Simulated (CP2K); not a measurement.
**Inner-shell spectrum of pyrazine**

Wanted: line positions and strengths at the N K edge of pyrazine.

Main program and level: CP2K 2026.2; linear-response TDDFT with core-valence separation, all-electron GAPW.

Most raw output is cut from this account.

## (1) The starting structure

Bond lengths: C1–C2 1.385 Å, C2–N3 1.353 Å, N3–C4 1.353 Å, C4–C5 1.385 Å, C1–N6 1.353 Å, C5–N6 1.353 Å, C1–H7 1.084 Å, C2–H8 1.084 Å, C4–H9 1.084 Å, C5–H10 1.084 Å. Angles: C1–C2–N3 122.4°, C1–C2–H8 121.5°, N3–C2–H8 116.1°, C2–C1–N6 122.4°, C2–C1–H7 121.5°, N6–C1–H7 116.1°, C2–N3–C4 115.2°, N3–C4–C5 122.4°, N3–C4–H9 116.1°, C5–C4–H9 121.5°, C4–C5–N6 122.4°, C4–C5–H10 121.5°, N6–C5–H10 116.1°, C1–N6–C5 115.2°.

## (2) Relaxing the start structure

The start structure is a rough guess, built from the bonding pattern.

File run.inp:

```
&GLOBAL
  PROJECT mol
  RUN_TYPE GEO_OPT
  PRINT_LEVEL LOW
  PREFERRED_DIAG_LIBRARY SCALAPACK
&END GLOBAL
&MOTION
  &GEO_OPT
    OPTIMIZER BFGS
    MAX_ITER 60
    MAX_FORCE 6.0E-4
    MAX_DR 6.0E-3
    RMS_DR 3.0E-3
  &END GEO_OPT
&END MOTION
&FORCE_EVAL
  &DFT
    BASIS_SET_FILE_NAME BASIS_MOLOPT_UZH
    POTENTIAL_FILE_NAME POTENTIAL_UZH
    CHARGE 0
    &MGRID
      CUTOFF 320
      REL_CUTOFF 40
    &END MGRID
    &SCF
      EPS_SCF 1.0E-6
      MAX_SCF 60
    &END SCF
    &XC
      &XC_FUNCTIONAL PBE
      &END XC_FUNCTIONAL
    &END XC
  &END DFT
  &SUBSYS
    &CELL
      ABC 12 12 12
      PERIODIC XYZ
    &END CELL
    &TOPOLOGY
      &CENTER_COORDINATES
      &END CENTER_COORDINATES
    &END TOPOLOGY
    &COORD
      C     1.109200   -0.743000    0.036900
      C     1.171600    0.640700    0.020900
      N     0.063900    1.416300   -0.016400
      C    -1.109200    0.743000   -0.036900
      C    -1.171600   -0.640700   -0.020900
      N    -0.063900   -1.416300    0.016400
      H     2.006200   -1.350500    0.066800
      H     2.119800    1.165500    0.037700
      H    -2.006200    1.350500   -0.066800
      H    -2.119800   -1.165500   -0.037700
    &END COORD
    &KIND C
      BASIS_SET TZV2P-MOLOPT-PBE-GTH-q4
      POTENTIAL GTH-PBE-q4
    &END KIND
    &KIND N
      BASIS_SET TZV2P-MOLOPT-PBE-GTH-q5
      POTENTIAL GTH-PBE-q5
    &END KIND
    &KIND H
      BASIS_SET TZV2P-MOLOPT-PBE-GTH-q1
      POTENTIAL GTH-PBE-q1
    &END KIND
  &END SUBSYS
&END FORCE_EVAL
```

On the command line:

```bash
$ OMP_NUM_THREADS=4 cp2k.psmp -i run.inp -o run.out
```

Wall time 52 s (4 threads of Arm Neoverse V1, shared host); peak memory 1.1 GiB.

The optimisation converged. Bond lengths (Å): C1–C2 1.398, C1–N6 1.342, C2–N3 1.343, N3–C4 1.342, C4–C5 1.398, C5–N6 1.343, C–H 1.093.

## (3) N K edge, PBEh(45%), aug-cc-pVDZ

One atom of each bonding pattern is excited: N3 (bonded to 2 C), counted 2 times.

File run.inp:

```
&GLOBAL
  PROJECT mol
  RUN_TYPE ENERGY
  PRINT_LEVEL LOW
  PREFERRED_DIAG_LIBRARY SCALAPACK
&END GLOBAL
&FORCE_EVAL
  &DFT
    BASIS_SET_FILE_NAME EMSL_BASIS_SETS
    POTENTIAL_FILE_NAME POTENTIAL
    AUTO_BASIS RI_XAS MEDIUM
    CHARGE 0
    &MGRID
      CUTOFF 300
      REL_CUTOFF 50
      NGRIDS 5
    &END MGRID
    &QS
      METHOD GAPW
    &END QS
    &POISSON
      PERIODIC NONE
      PSOLVER WAVELET
    &END POISSON
    &SCF
      SCF_GUESS ATOMIC
      EPS_SCF 1.0E-07
      MAX_SCF 60
    &END SCF
    &XC
      &XC_FUNCTIONAL
        &HYB_GGA_XC_PBEH
          _BETA 0.45
        &END HYB_GGA_XC_PBEH
      &END XC_FUNCTIONAL
      &HF
        FRACTION 0.45
        &MEMORY
          MAX_MEMORY 6000
        &END MEMORY
      &END HF
    &END XC
    &XAS_TDP
      &DONOR_STATES
        DEFINE_EXCITED BY_INDEX
        ATOM_LIST 3
        STATE_TYPES 1s
        N_SEARCH 6
        LOCALIZE
      &END DONOR_STATES
      TAMM_DANCOFF T
      N_EXCITED 30
      GRID N 150 200
      &KERNEL
        RI_REGION 3
        &XC_FUNCTIONAL
          &HYB_GGA_XC_PBEH
            _BETA 0.45
          &END HYB_GGA_XC_PBEH
        &END XC_FUNCTIONAL
        &EXACT_EXCHANGE
          FRACTION 0.45
        &END EXACT_EXCHANGE
      &END KERNEL
    &END XAS_TDP
    &LOCALIZE
    &END LOCALIZE
  &END DFT
  &SUBSYS
    &CELL
      ABC 13 13 13
      PERIODIC NONE
    &END CELL
    &TOPOLOGY
      &CENTER_COORDINATES
      &END CENTER_COORDINATES
    &END TOPOLOGY
    &COORD
      C     1.106434   -0.746734    0.040622
      C     1.165447    0.650305    0.017777
      N     0.059523    1.411278   -0.025549
      C    -1.106434    0.746734   -0.040622
      C    -1.165447   -0.650305   -0.017777
      N    -0.059523   -1.411278    0.025549
      H     2.016957   -1.350186    0.070492
      H     2.126305    1.170465    0.035292
      H    -2.016957    1.350186   -0.070492
      H    -2.126305   -1.170465   -0.035292
    &END COORD
    &KIND C
      BASIS_SET aug-cc-pVDZ
      POTENTIAL ALL
    &END KIND
    &KIND N
      BASIS_SET aug-cc-pVDZ
      POTENTIAL ALL
    &END KIND
    &KIND H
      BASIS_SET aug-cc-pVDZ
      POTENTIAL ALL
    &END KIND
  &END SUBSYS
&END FORCE_EVAL
```

Elapsed: 41 s, on 4 threads; peak memory 2 GiB; 1.9 min of CPU time.

174 basis functions. The leading line of an atom is its first one with 35 % of the strongest within 2.5 eV of its lowest line over the strength cut. The first lines with a strength over 0.0015, states within 0.01 eV together:

```tsv
atom	energy (eV)	states	strength, one atom
N3 (bonded to 2 C), 2 alike	394.51	1	0.0540
	400.65	1	0.0020
	401.59	1	0.0065
	402.45	1	0.0049
	402.46	1	0.0021
	402.75	1	0.0028
	403.09	1	0.0081
```

On this uncorrected scale the thresholds (GW2X ionisation energy less its shift, from the run below) lie at N3 401.3 eV; lines above them are discretised continuum.

Broadened with Gaussians of full width 0.5 eV, alike atoms added (oscillator strength per eV; rows of zeros left out):

```tsv
E (eV)	sum
394.00	0.011
394.25	0.093
394.50	0.201
394.75	0.110
395.00	0.015
395.25	0.001
400.25	0.001
400.50	0.006
400.75	0.009
401.00	0.007
401.25	0.011
401.50	0.023
401.75	0.019
402.00	0.007
402.25	0.018
402.50	0.032
402.75	0.035
403.00	0.058
403.25	0.054
403.50	0.034
403.75	0.035
404.00	0.019
404.25	0.040
404.50	0.113
404.75	0.105
405.00	0.030
405.25	0.018
405.50	0.023
405.75	0.014
406.00	0.008
```

## (4) GW2X correction, N K edge

Changed: GW2X switched on. The orbitals of the earlier run with this functional and basis are copied in, so most of the SCF is skipped.

run.inp: that of step 3 with these lines changed.

```diff
@@ -25,3 +25,3 @@
     &SCF
-      SCF_GUESS ATOMIC
+      SCF_GUESS RESTART
       EPS_SCF 1.0E-07
@@ -64,2 +64,4 @@
       &END KERNEL
+      &GW2X
+      &END GW2X
     &END XAS_TDP
```

Wall time 14 s (4 threads); peak memory 1.9 GiB; 39 s of CPU time.

The closing ENERGY line (-262.700 Ha) differs from the SCF total energy (-264.057 Ha); it is printed after the GW2X step and isn't used here.

Against PBEh(45%) in aug-cc-pVDZ, the leading line moves by +4.97 eV, to 399.48 eV.

```tsv
atom	GW2X shift (eV)	core ionisation energy (eV)	leading line (eV)	term value (eV)
N3	4.96	406.23	399.48	6.75
```

## (5) Another functional, N K edge

Changed: functional from PBEh(45%) to BHandHLYP.

run.inp: that of step 3 with these lines changed.

```diff
@@ -31,8 +31,7 @@
       &XC_FUNCTIONAL
-        &HYB_GGA_XC_PBEH
-          _BETA 0.45
-        &END HYB_GGA_XC_PBEH
+        &HYB_GGA_XC_BHANDHLYP
+        &END HYB_GGA_XC_BHANDHLYP
       &END XC_FUNCTIONAL
       &HF
-        FRACTION 0.45
+        FRACTION 0.5
         &MEMORY
@@ -56,8 +55,7 @@
         &XC_FUNCTIONAL
-          &HYB_GGA_XC_PBEH
-            _BETA 0.45
-          &END HYB_GGA_XC_PBEH
+          &HYB_GGA_XC_BHANDHLYP
+          &END HYB_GGA_XC_BHANDHLYP
         &END XC_FUNCTIONAL
         &EXACT_EXCHANGE
-          FRACTION 0.45
+          FRACTION 0.5
         &END EXACT_EXCHANGE
```

The job ended after 42 s (4 threads; peak memory 2 GiB; 1.9 min of CPU time).

Against PBEh(45%) in aug-cc-pVDZ, the leading line moves by +2.20 eV, to 396.71 eV; the strength of N3's goes from 0.0540 to 0.0574. The next line of N3 over the strength cut lies 6.32 eV higher, against 6.14.

## (6) GW2X on another functional, N K edge

Changed: functional from PBEh(45%) to BHandHLYP and GW2X switched on. The orbitals of the earlier run with this functional and basis are copied in, so most of the SCF is skipped.

run.inp: that of step 3 with these lines changed.

```diff
@@ -25,3 +25,3 @@
     &SCF
-      SCF_GUESS ATOMIC
+      SCF_GUESS RESTART
       EPS_SCF 1.0E-07
@@ -31,8 +31,7 @@
       &XC_FUNCTIONAL
-        &HYB_GGA_XC_PBEH
-          _BETA 0.45
-        &END HYB_GGA_XC_PBEH
+        &HYB_GGA_XC_BHANDHLYP
+        &END HYB_GGA_XC_BHANDHLYP
       &END XC_FUNCTIONAL
       &HF
-        FRACTION 0.45
+        FRACTION 0.5
         &MEMORY
@@ -56,10 +55,11 @@
         &XC_FUNCTIONAL
-          &HYB_GGA_XC_PBEH
-            _BETA 0.45
-          &END HYB_GGA_XC_PBEH
+          &HYB_GGA_XC_BHANDHLYP
+          &END HYB_GGA_XC_BHANDHLYP
         &END XC_FUNCTIONAL
         &EXACT_EXCHANGE
-          FRACTION 0.45
+          FRACTION 0.5
         &END EXACT_EXCHANGE
       &END KERNEL
+      &GW2X
+      &END GW2X
     &END XAS_TDP
```

It took 14 s on 4 threads; peak memory 1.9 GiB; 39 s of CPU time.

The closing ENERGY line (-262.701 Ha) differs from the SCF total energy (-264.188 Ha); it is printed after the GW2X step and isn't used here.

Against PBEh(45%) in aug-cc-pVDZ, the leading line moves by +4.29 eV, to 398.80 eV. The next line of N3 over the strength cut lies 6.32 eV higher, against 6.14.

```tsv
atom	GW2X shift (eV)	core ionisation energy (eV)	leading line (eV)	term value (eV)
N3	2.09	406.01	398.80	7.21
```

## (7) Another basis, N K edge

Changed: basis from aug-cc-pVDZ to 6-31G*.

run.inp: that of step 3 with these lines changed.

```diff
@@ -90,3 +90,3 @@
     &KIND C
-      BASIS_SET aug-cc-pVDZ
+      BASIS_SET 6-31G*
       POTENTIAL ALL
@@ -94,3 +94,3 @@
     &KIND N
-      BASIS_SET aug-cc-pVDZ
+      BASIS_SET 6-31G*
       POTENTIAL ALL
@@ -98,3 +98,3 @@
     &KIND H
-      BASIS_SET aug-cc-pVDZ
+      BASIS_SET 6-31G*
       POTENTIAL ALL
```

It took 24 s on 4 threads; peak memory 1.4 GiB; 50 s of CPU time.

Against PBEh(45%) in aug-cc-pVDZ, the leading line moves by +0.02 eV, to 394.53 eV. The next line of N3 over the strength cut lies 7.77 eV higher, against 6.14.

```tsv
atom	energy (eV)	states	strength, one atom
N3 (bonded to 2 C), 2 alike	394.53	1	0.0536
	402.30	1	0.0089
	402.70	1	0.0141
	403.17	1	0.0041
```

## (8) Full TDDFT, N K edge

Changed: the Tamm–Dancoff approximation dropped. The orbitals of the earlier run with this functional and basis are copied in, so most of the SCF is skipped.

run.inp: that of step 3 with these lines changed.

```diff
@@ -25,3 +25,3 @@
     &SCF
-      SCF_GUESS ATOMIC
+      SCF_GUESS RESTART
       EPS_SCF 1.0E-07
@@ -50,3 +50,3 @@
       &END DONOR_STATES
-      TAMM_DANCOFF T
+      TAMM_DANCOFF F
       N_EXCITED 30
```

Run time: 13 s. Hardware: 4 threads; peak memory 1.9 GiB; 36 s of CPU time.

Against PBEh(45%) in aug-cc-pVDZ, the leading lines stay where they were.

## (9) The N K edge level by level

```tsv
level	exact exchange (%)	N3 (eV)
PBEh(45%)	45	394.51
BHandHLYP	50	396.71
PBEh(45%) + GW2X	45	399.48
BHandHLYP + GW2X	50	398.80
```

Leading lines.

## (10) Summary of results

```yaml
n_1s_ionisation_energy_pbeh_45_gw2x: N3 406.23 eV
n_k_edge_leading_lines_pbeh_45_gw2x: N3 399.48 eV
```

What this shows: With GW2X the ionisation energy of N3 follows the functional less (406.23 and 406.01 eV) than the term value does (6.75 and 7.21 eV). At the N K edge the leading line of N3 moves from 394.5 eV (PBEh(45%)) to 396.7 eV (BHandHLYP); with GW2X it lies at 399.5 eV (PBEh(45%)) and 398.8 eV (BHandHLYP). Lines are vertical, at one geometry, with no vibrational structure. GW2X ionisation energies and lines can be off by 1 to 2 eV either way, and a good line position may hide errors that cancel. These values hold no scalar relativity, about 0.2 eV for N 1s. Rydberg lines, and the discretised continuum above threshold, depend on the basis and the box.

[Logs are printed without paths, hosts, clocks, repeated set-up lines and the standing remarks that a program may print on its own settings, such as how far it seeks lower states.]

[Hosts, paths, dates, database ids (printed as entryN), source tags and the programs' standing remarks are cut or masked in the printed files.]
